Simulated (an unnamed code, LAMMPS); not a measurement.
# Glassy 75SiO2-10Al2O3-5Li2O-5CaO-5Cr2O3 (mol %) (130 atoms): cheaper and dearer calculations compared, part 3 of 4

One fixed geometry of glassy 75SiO2-10Al2O3-5Li2O-5CaO-5Cr2O3 (mol %) (130 atoms) is solved on a ladder of settings. A setting counts as converged where the r.m.s. difference of forces stays under 1 % of the r.m.s. force.

unnamed code; Kohn-Sham DFT, PBE, PAW (set soft_2), plane waves.

The cell: 30 Si, 8 Al, 4 Li, 2 Ca, 4 Cr and 82 O. The quench rate of 1000 K/ps far exceeds what a furnace or splat quench reaches. The starting topology of bonds comes from the classical model. Without a Hubbard term or exact exchange, open shells on Cr are likely too delocalised. Only the Γ point is sampled in the main run, in a cell whose shortest periodic width is 12 Å.

So far. Step 7 (K-mesh 2×2×2): Forces differ from the reference by 1.5 meV/Å r.m.s., 0.17 % of their size, well within a tolerance of 1 %; the energy by -0.48 meV/atom and the gap by -0.013 eV. It took 4.7 min and 24 cycles; the reference's time can't be set against it, since the two runs asked for unlike analyses. Step 8 (Dispersion D3(BJ)+ATM): Forces differ from the reference by 7.6 meV/Å r.m.s., 0.82 % of their size; the pressure by -1.9 GPa.

### Step 9. Cutoff 250 eV

The basis is cut, and this run measures the price in accuracy. It goes from 420 to 250 eV.

This step: Kohn-Sham DFT, PBE, PAW (set soft_2), plane waves (unnamed code).

Contents of input.yaml:

```yaml
crystal:
  lattice:
    - [11.797, 0.0, 0.0]
    - [0.0, 11.797, 0.0]
    - [0.0, 0.0, 11.797]
  atoms:
    [... the 130 atom lines of step 3 ...]
magnetization:
  spin_polarized: true
kpoints:
  mp_grid: { grid: [1, 1, 1] }
hamiltonian:
  xc: pbe
scf:
  occupations: { method: fermi_dirac, width: 0.025 }
  lower_state_search: "off"
output:
  forces: true
  stress: true
  populations: true
  dos:
    method: { smearing: { sigma: 0.1 } }
    de: 0.1
    projected: { site_lists: { Al: [Al], Ca: [Ca], Cr: [Cr], Li: [Li], O: [O] } }
  eigenvalues: true
basis:
  ecutwfc: "250 eV"
```

On the command line:

```bash
$ dft run input.yaml --threads 8 --pin off --max-ram 15872MiB --backend cpu --events-out ev --progress --plain --runs-dir out
```

Numbers of over 12 decimals in the logs are rounded to 6 here.

The program printed:

```text
Warning: basis.ecutwfc = 250 eV is below the records' recommended 420 eV, and the density's cutoff is lower with it unless basis.ecutrho_ratio is high enough to keep the records' density cutoff: compare with a run at a higher cutoff
[...]
Crystal: 130 atoms, lattice volume = 1641.779 Å³
Basis set: ecut = 250 eV, 14771 PW (Γ), exchange–correlation on 128×128×128 points (8 copies of the dense FFT grid, shifted against one another)
Bands: 498, of which v1, the nominal top of the filled ones, is band 362 counted from 1 (361 counted from 0)
Symmetry: 1 space group operations
[...]
k-points: 1
[...]
Starting moments: Σ|m| = 12 μB on 4 of 130 sites
[...]
SCF iter   1: F=—  HF=-87905.936778 eV  |F-HF|=—  |Δ(HF+E_count)|=         —  Δρ=9.05e-2 (↑7.77e-2 ↓9.05e-2)  dr2=1.01e3  dr2_m=5.65e0  M=10.466 μB ∫|m|=11.105 μB  β_m=0.30  ethr=3.10e-3  ⟨swp⟩=7.5  Hψ=4348  notcnv=0  defer=226
[...]
SCF iter  30: F=-87836.334913 eV  HF=-87836.334913 eV  |F-HF|=1.33e-8  |Δ(HF+E_count)|=   1.82e-8  Δρ=7.16e-7 (↑7.16e-7 ↓4.03e-7)  dr2=2.01e-8  dr2_m=1.01e-9  M=12.000 μB ∫|m|=13.026 μB  ethr=1.38e-11  ⟨swp⟩=1.0  Hψ=2458  notcnv=0
SCF 1 converged in 30 iterations: F = -87836.334913 eV  dr2 = 2.01e-8
[...]
SCF converged after 30 iterations
Magnetization: 12.0000 μB (368.0000 up, 356.0000 down)
Absolute magnetization: 13.0591 μB (∫|ρ↑−ρ↓|, with the PAW one-centre terms)
[...]
Per-site moments (μB) at R_I (Å): [(0.000773674, 0.651092), (0.00114216, 0.631335), (4.39841742379999e-5, 0.648028), (9.032558593553555e-5, 0.663777), (7.466413643975824e-5, 0.642409), [...]
Free energy (F): -87836.334913 eV
[...]
Internal energy: -87836.329299 eV  (E = F + TS)
E sigma→0 (E₀):  -87836.332106 eV
Entropy (-TS):   -0.005614 eV (-0.043 meV/atom)
Fermi energy:    4.943003 eV
[...]
--- Forces (eV/Å), atoms counted from 1 ---
  atom   1  Si     0.40052414     1.39919722     2.13178970
  atom   2  Si     0.55236665    -0.57179886     1.04619108
  atom   3  Si    -0.49299614    -2.36592741    -0.86438154
  atom   4  Si    -0.02937931    -0.57135704    -0.00953666
  atom   5  Si    -0.13644033     0.30219893    -1.19952604
  atom   6  Si    -0.06340937    -1.40423421     0.13243739
  atom   7  Si     0.31830096     0.00059180     0.59121101
  atom   8  Si     2.18959160     0.14652891    -1.28240364
  atom   9  Si    -0.48798369    -0.42736931     0.20665219
  atom  10  Si     0.58656190     0.58378008     1.56301219
  atom  11  Si     0.39839741    -1.21472170     1.60760662
  atom  12  Si     0.69176427     0.29972350    -0.81529027
  atom  13  Si    -0.30845954     1.45700740     0.83160265
  atom  14  Si     0.41952753     1.04529546     0.38776992
[...]
atom 129  O      2.56878280    -1.77468928     0.86551168
  atom 130  O     -0.42954380    -1.16822632    -0.36573498
  max |Σ_I F_I| component: 5.31e-4 eV/Å
--- Stress (GPa, compression-positive) ---
        9.841428       1.655027       2.367923
        1.655027       7.953110      -0.502768
        2.367924      -0.502770       7.707120
  P = ⅓ Tr σ = 8.5006 GPa (85.006 kbar)
--- Band table (eV) ---
[...]
--- Löwdin populations: 130 sites ---
  site symbol       q [e]    m [muB]
     0     Si      2.2242     0.0075
     1     Si      2.2836     0.0055
     2     Si      2.2012     0.0002
[...]
129      O      6.8373     0.0009
  spilling = 0.010374 (of n_electrons = 724.000000)
```

Elapsed: 19 s, on 8 threads of Intel Xeon Platinum 8559C (Emerald Rapids), shared host; peak memory 2.4 GiB; 2.3 min of CPU time.

The program notes that the cutoff lies under the one recommended for these potentials.

Forces differ from the reference by 201 meV/Å r.m.s., 22 % of their size, far over a tolerance of 1 %; the energy by +1237 meV/atom, the pressure by +1.9 GPa and the gap by -0.018 eV. The setting is coarser than the default on purpose.

### Step 10. Another setting: scf.mixing.algorithm = "anderson" and scf.mixing.beta = 0.3

Changed here: scf.mixing.algorithm = "anderson" and scf.mixing.beta = 0.3.

input.yaml, as its differences from that of step 9:

```diff
@@ -16,2 +16,3 @@
   lower_state_search: "off"
+  mixing: { algorithm: anderson, beta: 0.3 }
 output:
@@ -19,3 +20,3 @@
   stress: true
-  populations: true
+  populations: intrinsic
   dos:
@@ -25,3 +26 @@
   eigenvalues: true
-basis:
-  ecutwfc: "250 eV"
```

The program printed:

```text
[...]
Crystal: 130 atoms, lattice volume = 1641.779 Å³
Basis set: ecut = 420 eV, 31967 PW (Γ), exchange–correlation on 160×160×160 points (8 copies of the dense FFT grid, shifted against one another)
Bands: 498, of which v1, the nominal top of the filled ones, is band 362 counted from 1 (361 counted from 0)
Symmetry: 1 space group operations
[...]
k-points: 1
[...]
Starting moments: Σ|m| = 12 μB on 4 of 130 sites
[...]
SCF iter   1: F=—  HF=-88085.099571 eV  |F-HF|=—  |Δ(HF+E_count)|=         —  Δρ=9.53e-2 (↑8.57e-2 ↓9.53e-2)  dr2=1.07e3  dr2_m=6.57e0  M=10.787 μB ∫|m|=11.331 μB  β_m=0.30  ethr=3.10e-3  ⟨swp⟩=8.0  Hψ=4714  notcnv=0  defer=225
[...]
SCF iter   4: F=—  HF=-88009.109712 eV  |F-HF|=—  |Δ(HF+E_count)|=    5.15e1  Δρ=5.73e-2 (↑5.59e-2 ↓5.73e-2)  dr2=3.75e2  dr2_m=1.73e0  M=6.374 μB ∫|m|=6.981 μB  β_m=0.74  ethr=3.10e-3  ⟨swp⟩=4.0  Hψ=1910  notcnv=0  defer=251  κ⁻¹=1.2e-1(r=2)
[...]
SCF iter  63: F=—  HF=-87996.141295 eV  |F-HF|=—  |Δ(HF+E_count)|=   1.03e-6  Δρ=4.11e-4 (↑4.11e-4 ↓3.47e-4)  dr2=1.71e-4  dr2_m=2.16e-3  M=7.724 μB ∫|m|=11.655 μB  ethr=1.28e-10  ⟨swp⟩=14.5  Hψ=6845  notcnv=0
[...]
iteration 63: the SCF's residuals had fallen too slowly under its mixing. It goes on by minimising its free energy, and can end on another state than longer mixing would; under `scf.algorithm: density_mixing` no SCF does so, but by `scf.convergence.dm_fallback`
SCF iter  64: F=—  HF=-87996.200836 eV  |F-HF|=—  |Δ(HF+E_count)|=   5.95e-2  Δρ=2.80e-4 (↑2.80e-4 ↓2.68e-4)  dr2=3.43e-3  dr2_m=3.60e-4  M=8.000 μB ∫|m|=11.509 μB  ethr=1.28e-10  ⟨swp⟩=10.5  Hψ=8487  notcnv=0
SCF iter  65: F=—  HF=-87996.201026 eV  |F-HF|=—  |Δ(HF+E_count)|=   1.90e-4  Δρ=3.46e-4 (↑3.46e-4 ↓9.77e-5)  dr2=3.44e-3  dr2_m=4.09e-4  M=8.000 μB ∫|m|=11.487 μB  ethr=1.28e-10  ⟨swp⟩=5.0  Hψ=5223  notcnv=0
[...]
SCF iter  70: F=-87996.203514 eV  HF=-87996.203514 eV  |F-HF|=2.34e-9  |Δ(HF+E_count)|=   9.27e-7  Δρ=7.76e-7 (↑7.76e-7 ↓6.97e-7)  dr2=6.30e-9  dr2_m=5.33e-9  M=8.000 μB ∫|m|=11.499 μB  ethr=1.38e-11  ⟨swp⟩=3.0  Hψ=4070  notcnv=0
SCF iter  71: F=-87996.203514 eV  HF=-87996.203514 eV  |F-HF|=2.33e-9  |Δ(HF+E_count)|=  1.46e-11  Δρ=7.76e-7 (↑7.76e-7 ↓6.97e-7)  dr2=6.31e-9  dr2_m=5.33e-9  M=8.000 μB ∫|m|=11.499 μB  ethr=1.00e-12  ⟨swp⟩=1.0  Hψ=3834  notcnv=0
SCF 1 converged in 71 iterations: F = -87996.203514 eV  dr2 = 6.31e-9
[...]
SCF converged after 71 iterations
Stability not told: the SCF's own minimisation came to no verdict on its close; the lowest value that the minimisation read is 9.6e-3 (residual 6.0e-3): no lower mode is shown, and none is ruled out
Magnetization: 8.0000 μB (366.0000 up, 358.0000 down)
Absolute magnetization: 11.8144 μB (∫|ρ↑−ρ↓|, with the PAW one-centre terms)
[...]
Per-site moments (μB) at R_I (Å): [(0.000779913, 0.651092), (0.00108608, 0.631335), (9.32549332176109e-6, 0.648028), (5.528787964606539e-5, 0.663777), (6.926031701642846e-5, 0.642409), [...]
Free energy (F): -87996.203514 eV
[...]
Internal energy: -87996.192373 eV  (E = F + TS)
E sigma→0 (E₀):  -87996.197944 eV
Entropy (-TS):   -0.011140 eV (-0.086 meV/atom)
Fermi energy:    5.123235 eV
[...]
Σ components = -87996.203514   (vs F -87996.203514, Δ=0.00e0)
--- Forces (eV/Å), atoms counted from 1 ---
  atom   1  Si     0.23780764     1.41966868     2.18819105
  atom   2  Si     0.34976246    -0.63217484     1.13068459
  atom   3  Si    -0.53281513    -2.51522509    -0.92386750
  atom   4  Si    -0.00633870    -0.61017061     0.00022666
[...]
atom 130  O     -0.46944045    -0.98003879    -0.28517700
  max |Σ_I F_I| component: 3.35e-5 eV/Å
--- Stress (GPa, compression-positive) ---
        7.947372       1.510914       2.201189
        1.510911       6.139570      -0.583158
        2.201194      -0.583155       5.545267
  P = ⅓ Tr σ = 6.5441 GPa (65.441 kbar)
--- Band table (eV) ---
[...]
--- intrinsic populations: 130 sites ---
  site symbol       q [e]    m [muB]
     0     Si      2.2777     0.0074
     1     Si      2.3350     0.0050
     2     Si      2.2530     0.0001
[...]
129      O      6.9019     0.0011
  spilling = 0.000000 (of n_electrons = 724.000000)
```

Run time: 2.8 min. Hardware: 8 threads; peak memory 5.2 GiB.

The program notes that starting moments were not kept.

Forces differ from the reference by 30 meV/Å r.m.s., 3.3 % of their size; the energy by +7.1 meV/atom, the pressure by -0.021 GPa and the gap by -0.060 eV. The magnetic state differs (moment 8.0 against 12.0 μB, single sites by up to 3.2 μB), so this needn't be the setting's effect alone.

### Step 11. What each setting buys

Each row is set against the plane-wave reference (Kohn-Sham DFT, PBE, PAW (set soft_2), plane waves; r.m.s. force component 0.925 eV/Å). Energies are set beside the reference only for runs with its functional, potentials and electron count. The program adds a Pulay correction for the finite basis to its stress, so pressure follows the cutoff otherwise than in a code without one. Times are for 8 threads of Intel Xeon Platinum 8559C (Emerald Rapids), shared host. The reference's time includes ELF and grids, which some other runs skip.

```csv
run,"Δ force, r.m.s. (meV/Å)",share of r.m.s. force (%),Δ energy (meV/atom),Δ pressure (GPa),Δ gap (eV),cycles,time,host memory (GiB),moment (μB)
reference,-,-,-,-,-,24,34 s,4.4,12.0
cutoff 600 eV,0.651,0.0704,-3.92,0.0094,4.0e-4,24,52 s,6.9,12.0
functional RPBE,63.9,6.91,-,3.45,0.0229,29,43 s,4.4,12.0
functional LDA,169,18.3,-,-7.71,-0.087,30,35 s,4.2,12.0
k-mesh 2×2×2,1.55,0.167,-0.480,0.0077,-0.013,24,4.7 min,12,12.0
dispersion D3(BJ)+ATM ‡,7.56,0.817,-,-1.86,0,24,34 s,4.4,12.0
cutoff 250 eV,201,21.7,1237,1.94,-0.0178,30,19 s,2.4,12.0
scf.mixing.algorithm = "anderson" and scf.mixing.beta = 0.3 †,30.3,3.27,7.12,-0.0209,-0.0602,71,2.8 min,5.2,8.0
```

† The run ended on another magnetic state or by a fallback minimiser, so its differences needn't be the setting's alone. ‡ The program warns that the dispersion model switches parameters near this geometry, so part of these differences may be an artefact.

### Step 12. What the reference run shows

With the settings judged, the reference run is read for its physics.

Length of the force by element:

```csv
element,coordination,atoms,mean length of the force (eV/Å),spread,least,most
Al,all,8,1.15,0.491,0.311,2.14
Ca,all,2,0.602,0.116,0.485,0.718
Cr,all,4,1.12,0.393,0.795,1.79
Li,all,4,0.453,0.123,0.339,0.657
O,all,82,1.48,0.654,0.525,3.34
Si,all,30,1.67,0.687,0.586,2.86
```

Löwdin charges by element (they lack the spilled electrons, 0.066 e an atom on average):

```csv
element,coordination,atoms,mean charge (e),spread,least,most
Al,all,8,1.34,0.039,1.27,1.39
Ca,all,2,1.80,0.0122,1.78,1.81
Cr,all,4,1.37,0.0161,1.35,1.39
Li,all,4,0.808,0.0073,0.797,0.816
O,all,82,-0.821,0.0502,-1.03,-0.734
Si,all,30,1.76,0.0321,1.68,1.81
```

Magnetic moments by element:

```csv
element,coordination,atoms,mean moment (μB),spread,least,most
Al,all,8,4.0e-4,3.0e-4,1.0e-4,0.001
Ca,all,2,9.0e-4,0.001,-1.0e-4,0.0018
Cr,all,4,2.38,0.0055,2.37,2.38
Li,all,4,5.0e-4,4.0e-4,0,0.0011
O,all,82,5.0e-4,0.007,-0.0259,0.0347
Si,all,30,5.0e-4,6.0e-4,0,0.002
```

Density of states as counts of states in windows of 1 eV (from the Fermi level), total and the larger projections:

```csv
from (eV),to (eV),total up,total down,O p,Cr d
-10,-9,10.5,10.4,14.4,0.1
-9,-8,11.9,11.8,17.2,0.1
-8,-7,22.3,21.9,33.9,0.3
-7,-6,21.3,20.7,32.8,0.8
-6,-5,31.4,31.0,51.1,1.8
-5,-4,40.3,40.0,70.7,1.7
-4,-3,45.3,44.7,82.6,1.7
-3,-2,40.4,41.3,76.5,1.5
-2,-1,18.0,16.2,30.2,2.8
-1,0,10.8,2.0,6.2,5.9
0,1,3.8,0.0,0.9,2.6
1,2,4.0,6.4,1.5,8.0
2,3,0.8,12.8,1.4,10.0
3,4,1.3,2.8,0.4,1.0
4,5,8.5,8.1,1.1,0.1
```

Between -26 and -10 eV lie 188 more states.

The stored curve holds about 680 of the 724 electrons; the rest, give or take the few that broadening carries across the Fermi level, lie in deeper levels below its range.

Not all projections were asked for or kept, so they needn't add up to the total.

The levels nearest the highest filled one (over half full), pooled over k-points and spins:

```csv
level less the highest filled one (eV),occupation
-0.466,1
-0.450,1
-0.440,1
-0.395,1
-0.299,1
0,0.984
0.209,0.014
0.265,0.002
0.854,0
0.926,0
1.55,0
1.62,0
```

Spin density in the ab plane at fractional z = 0.376, with atoms of Si and Li and Cr and O within 0.2 Å of it.

Ten even steps from '0' (0.0 e/Å³) to '9' (2.9 e/Å³), each cell a mean:
```
000000000000000000000000000000000
000000000000000000000000000000000
000000000000000000000000000110000
000000000000000000000000015851000
000000000000000000000000015951000
000000000000000000000000001200000
000000000000000000000000000000000
000000000000000000000000000000000
000000000000000000000000000000000
000000000000000000000000000000000
000000000000000000000000000000000
000000000000000000000000000000000
000000000000000000000000000000000
000000000000000000000000000000000
000000000000000000000000000000000
000000000000000000000000000000000
000000000000000000000000000000000
000000000000000000000000000000000
000000000000000000000000000000000
000000000000000000000000000000000
000000000000000000000000000000000
000000000000000000000000000000000
000000000000000000000000000000000
000000000000000000000000000000000
```
Columns run along a (11.8 Å), rows up along b (11.8 Å). Atoms in or near the plane, at fractional coordinates: Si at (0.65, 0.39), Si at (0.55, 0.79), Li at (0.08, 0.78), Cr at (0.82, 0.82), O at (0.22, 0.07), O at (0.42, 0.15), O at (0.22, 0.39), O at (0.78, 0.35).

ELF in the ab plane at fractional z = 0.376, with atoms of Si and Li and Cr and O within 0.2 Å of it. It is the smooth field of the valence electrons, not physical close to the nuclei.

Values, 13 rows by 16 columns, each cell a mean:
```
0.02 0.12 0.15 0.28 0.31 0.38 0.16 0.07 0.34 0.24 0.16 0.74 0.74 0.49 0.06 0.03
0.09 0.11 0.17 0.15 0.66 0.82 0.40 0.13 0.54 0.46 0.08 0.20 0.37 0.49 0.16 0.19
0.20 0.68 0.08 0.07 0.26 0.35 0.15 0.35 0.21 0.27 0.62 0.51 0.44 0.76 0.26 0.21
0.06 0.32 0.58 0.58 0.10 0.04 0.57 0.75 0.67 0.36 0.77 0.77 0.21 0.13 0.09 0.04
0.07 0.57 0.77 0.80 0.40 0.06 0.59 0.77 0.61 0.09 0.28 0.34 0.10 0.33 0.34 0.05
0.02 0.19 0.47 0.46 0.19 0.02 0.05 0.10 0.10 0.32 0.53 0.34 0.06 0.10 0.08 0.01
0.01 0.03 0.13 0.37 0.31 0.05 0.01 0.01 0.10 0.58 0.78 0.45 0.08 0.04 0.02 0.02
0.32 0.16 0.59 0.66 0.76 0.22 0.02 0.01 0.10 0.24 0.27 0.38 0.66 0.55 0.16 0.23
0.71 0.55 0.42 0.68 0.59 0.14 0.01 0.12 0.63 0.75 0.42 0.58 0.66 0.76 0.33 0.75
0.76 0.52 0.07 0.08 0.05 0.05 0.21 0.16 0.59 0.75 0.41 0.17 0.53 0.37 0.16 0.57
0.15 0.06 0.09 0.21 0.15 0.40 0.72 0.71 0.26 0.31 0.30 0.09 0.02 0.02 0.03 0.05
0.00 0.08 0.67 0.72 0.66 0.39 0.72 0.71 0.30 0.55 0.49 0.13 0.08 0.05 0.00 0.00
0.00 0.06 0.55 0.70 0.62 0.13 0.18 0.16 0.06 0.13 0.12 0.46 0.72 0.50 0.05 0.00
```
Columns run along a (11.8 Å), rows up along b (11.8 Å). Atoms in or near the plane, at fractional coordinates: Si at (0.65, 0.39), Si at (0.55, 0.79), Li at (0.08, 0.78), Cr at (0.82, 0.82), O at (0.22, 0.07), O at (0.42, 0.15), O at (0.22, 0.39), O at (0.78, 0.35).

Mean Löwdin charges: Al +1.34, Ca +1.80, Cr +1.37, Li +0.81, O -0.82, Si +1.76 e (they miss 1.2 % of the electrons, so they add up to more than the cell's charge). The cell holds a total moment of 12.0 μB; no search proves this magnetic order the lowest. Within 0.4 eV of the Fermi level the largest share is Cr d (63 % of the projected weight).

(Continued in part 4 of 4.)

[Logs are printed without paths, hosts, clocks, repeated set-up lines and the standing remarks that a program may print on its own settings, such as how far it seeks lower states.]

[Hosts, paths, dates, database ids (printed as entryN), source tags and the programs' standing remarks are cut or masked in the printed files.]
